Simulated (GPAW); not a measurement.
# RbCl (honeycomb monolayer): sheet polarisability, part 2 of 2

Wanted: the sheet polarisability of RbCl (honeycomb monolayer), with cost.

GPAW 26.7.0; LDA and many-body steps on it, plane waves.

So far. Step 3 (RPA response): The static value is 0.30. Step 4 (RPA response, local-field cutoff (9×9×1 mesh, 64 bands …): The static value is 0.30.

## 5. RPA response, fewer bands (9×9×1 mesh, 10 bands, screening to 50 eV, broadening 0.2 eV)

Level of this step: linear response, RPA, on LDA, plane waves, PAW (GPAW).

The input, run.py:

```python
import json
import numpy as np
from gpaw.mpi import world
from gpaw.response.df import DielectricFunction

df = DielectricFunction('full.gpw',
    ecut=50,
    nbands=10,
    eta=0.2,
    frequencies={'type': 'nonlinear', 'domega0': 0.05, 'omega2': 10.0},
    intraband=False,
    truncation='2D',
    txt='df.txt')
res = {'optical': {}, 'eels': []}
for d in 'x':
    y0, y = df.get_polarizability(direction=d, xc='RPA', filename=None)
    res['optical'][d] = [y0.real, y0.imag, y.real, y.imag]
res['w'] = df.get_frequencies()
for q_c in []:
    res['eels'].append(df.get_eels_spectrum(q_c=q_c, xc='RPA', filename=None))

if world.rank == 0:
    with open('result.json', 'w') as f:
        json.dump(res, f, default=lambda x: x.tolist())
```

Run with:

```bash
$ mpirun -n 4 gpaw python run.py
```

Numbers of over 12 decimals in the logs are rounded to 6 here.

What it wrote:

```text
Using integrator: PointIntegrator
NonLinearFrequencyDescriptor(from 0.000 to 31.408 eV, 274 points)
Nonperiodic BCs:  [False False  True]
Using integrator: PointIntegrator
NonLinearFrequencyDescriptor(from 0.000 to 31.408 eV, 274 points)
Nonperiodic BCs:  [False False  True]

Calculating chi0 body with:
    Ground state adapter containing:
    Number of spins: 1
    Number of kpoints: 81
    Number of irreducible kpoints: 12
    Number of completely occupied states: 8
    Number of partially occupied states: 8
    Occupied states memory: 4.9833984375 M / cpu

    Linear response parametrization:
    q_c: [0.0, 0.0, 0.0]
    Number of frequency points: 274
    Planewave cutoff: 50.0
    Number of bands: 10
    Number of planewaves: 199
    Broadening (eta): 0.2
    comm.size: 4
    kncomm.size: 4
    blockcomm.size: 1

    Memory estimate of potentially large arrays:
        chi0_wGG: 165.568146 M / cpu
Integrating chi0 body.

Symmetries of q_c:
    Direct symmetries (Uq -> q): 6
    Indirect symmetries (TUq -> q): 6
In total 12 allowed symmetries.

  [... matrices ...]
12 groups of equivalent kpoints. 85.185185% reduction.

Integral kind: spectral function

Calculating chi0 optical extensions with:
    Ground state adapter containing:
    Number of spins: 1
    Number of kpoints: 81
    Number of irreducible kpoints: 12
    Number of completely occupied states: 8
    Number of partially occupied states: 8
    Occupied states memory: 4.9833984375 M / cpu

    Linear response parametrization:
    Number of frequency points: 274
    Planewave cutoff: 50.0
    Number of bands: 10
    Number of planewaves: 199
    Broadening (eta): 0.2
Integrating chi0 head and wings.

Symmetries of q_c:
    Direct symmetries (Uq -> q): 6
    Indirect symmetries (TUq -> q): 6
In total 12 allowed symmetries.

  [... matrices ...]
12 groups of equivalent kpoints. 85.185185% reduction.

Integral kind: spectral function wings
```

It took 4.6 s on 4 MPI ranks of Arm Neoverse V2, shared host; peak memory 2 GiB; 18 s of CPU time.

Numbers from this step:

- static polarisability of the sheet (Å): 0.07791
- the same without local fields: 0.08016

## 6. RPA response, scissors (9×9×1 mesh, 64 bands, screening to 50 eV, broadening 0.2 eV)

run.py: that of step 5 with these lines changed.

```diff
@@ -7,3 +7,3 @@
     ecut=50,
-    nbands=10,
+    nbands=64,
     eta=0.2,
@@ -12,2 +12,3 @@
     truncation='2D',
+    eshift=1.0,
     txt='df.txt')
```

Run with:

```bash
$ mpirun -n 4 gpaw python run.py
```

What it wrote:

```text
Using integrator: PointIntegrator
NonLinearFrequencyDescriptor(from 0.000 to 48.785 eV, 324 points)
Nonperiodic BCs:  [False False  True]
Using integrator: PointIntegrator
NonLinearFrequencyDescriptor(from 0.000 to 48.785 eV, 324 points)
Nonperiodic BCs:  [False False  True]

Calculating chi0 body with:
    Ground state adapter containing:
    Number of spins: 1
    Number of kpoints: 81
    Number of irreducible kpoints: 12
    Number of completely occupied states: 8
    Number of partially occupied states: 8
    Occupied states memory: 4.9833984375 M / cpu

[...]
Number of spins: 1
    Number of kpoints: 81
    Number of irreducible kpoints: 12
    Number of completely occupied states: 8
    Number of partially occupied states: 8
    Occupied states memory: 4.9833984375 M / cpu

    Linear response parametrization:
    Number of frequency points: 324
    Planewave cutoff: 50.0
    Number of bands: 64
    Number of planewaves: 199
    Broadening (eta): 0.2
Integrating chi0 head and wings.

Symmetries of q_c:
    Direct symmetries (Uq -> q): 6
    Indirect symmetries (TUq -> q): 6
In total 12 allowed symmetries.

  [... matrices ...]
12 groups of equivalent kpoints. 85.185185% reduction.

Integral kind: spectral function wings
```

The job ended after 6.8 s (4 MPI ranks; peak memory 2.5 GiB).

Numbers from this step:

```
static polarisability of the sheet (Å) : 0.2762
the same without local fields          : 0.3732
```

The static value is 0.28.

## 7. RPA response, no empty band (9×9×1 mesh, 8 bands, screening to 30 eV, broadening 0.2 eV)

run.py: that of step 6 with these lines changed.

```diff
@@ -6,4 +6,4 @@
 df = DielectricFunction('full.gpw',
-    ecut=50,
-    nbands=64,
+    ecut=30,
+    nbands=8,
     eta=0.2,
@@ -12,3 +12,2 @@
     truncation='2D',
-    eshift=1.0,
     txt='df.txt')
```

Run with:

```bash
$ mpirun -n 4 gpaw python run.py
```

What it wrote:

```text
Using integrator: PointIntegrator
NonLinearFrequencyDescriptor(from 0.000 to 24.460 eV, 244 points)
Nonperiodic BCs:  [False False  True]
Using integrator: PointIntegrator
NonLinearFrequencyDescriptor(from 0.000 to 24.460 eV, 244 points)
Nonperiodic BCs:  [False False  True]

Calculating chi0 body with:
    Ground state adapter containing:
    Number of spins: 1
    Number of kpoints: 81
    Number of irreducible kpoints: 12
    Number of completely occupied states: 8
    Number of partially occupied states: 8
    Occupied states memory: 4.9833984375 M / cpu

[...]
Ground state adapter containing:
    Number of spins: 1
    Number of kpoints: 81
    Number of irreducible kpoints: 12
    Number of completely occupied states: 8
    Number of partially occupied states: 8
    Occupied states memory: 4.9833984375 M / cpu

    Linear response parametrization:
    Number of frequency points: 244
    Planewave cutoff: 30.0
    Number of bands: 8
    Number of planewaves: 101
    Broadening (eta): 0.2
Integrating chi0 head and wings.

Symmetries of q_c:
    Direct symmetries (Uq -> q): 6
    Indirect symmetries (TUq -> q): 6
In total 12 allowed symmetries.

  [... matrices ...]
12 groups of equivalent kpoints. 85.185185% reduction.

Integral kind: spectral function wings
```

Wall time 2.8 s (4 MPI ranks); peak memory 1.3 GiB; 11 s of CPU time.

Numbers from this step:

```
static polarisability of the sheet (Å) : 0
the same without local fields          : 0
```

The run ended normally, though the input holds a fault or crude settings.

The fault put into this input: no empty band.

## 8. The runs together

Times are wall times on 4 MPI ranks of Arm Neoverse V2, shared host, good to a factor of about two.

The polarisability of a sheet is α = (ε − 1) L / 4π, with L the height of the cell, and does not depend on L.

```
                                                                                            run  static polarisability (Å)  without local fields   time
                                                                                   RPA response                       0.30                  0.41   39 s
RPA response, local-field cutoff (9×9×1 mesh, 64 bands, screening to 100 eV, broadening 0.2 eV)                       0.30                  0.41  2 min
        RPA response, fewer bands (9×9×1 mesh, 10 bands, screening to 50 eV, broadening 0.2 eV)                       0.08                  0.08  4.6 s
           RPA response, scissors (9×9×1 mesh, 64 bands, screening to 50 eV, broadening 0.2 eV)                       0.28                  0.37  6.8 s
```

## 9. What came out

```yaml
rpa_response: static polarisability (Å) 0.30
rpa_response_local_field_cutoff_9x9x1_mesh_64_bands_screening_to_100_ev_broadening_0p2_ev: static polarisability (Å) 0.30
rpa_response_fewer_bands_9x9x1_mesh_10_bands_screening_to_50_ev_broadening_0p2_ev: static polarisability (Å) 0.08
rpa_response_scissors_9x9x1_mesh_64_bands_screening_to_50_ev_broadening_0p2_ev: static polarisability (Å) 0.28
```

**Reading.** In the optical limit the electronic static polarisability (Å) is 0.30, against 0.41 without local fields. RPA response, local-field cutoff (9×9×1 mesh, 64 bands, screening to 100 eV, broadening 0.2 eV): static polarisability (Å) = 0.30. RPA response, fewer bands (9×9×1 mesh, 10 bands, screening to 50 eV, broadening 0.2 eV): static polarisability (Å) = 0.08. RPA response, scissors (9×9×1 mesh, 64 bands, screening to 50 eV, broadening 0.2 eV): static polarisability (Å) = 0.28. ε(0) converges slowly with a Γ-centred mesh, and this one is not shown settled. Unless a shift is named, the levels are those of the density functional, and only a kernel with a long-range part can bind an exciton.

[Paths, hosts, dates, memory and timing lines, banners, echoed tables and standing remarks are left out of the program output.]

[Logs are printed without paths, hosts, clocks, repeated set-up lines and the standing remarks that a program may print on its own settings, such as how far it seeks lower states.]

[Runs of the session that timed out or met a known fault of the program may be left out.]

[Hosts, paths, dates, database ids (printed as entryN), source tags and the programs' standing remarks are cut or masked in the printed files.]
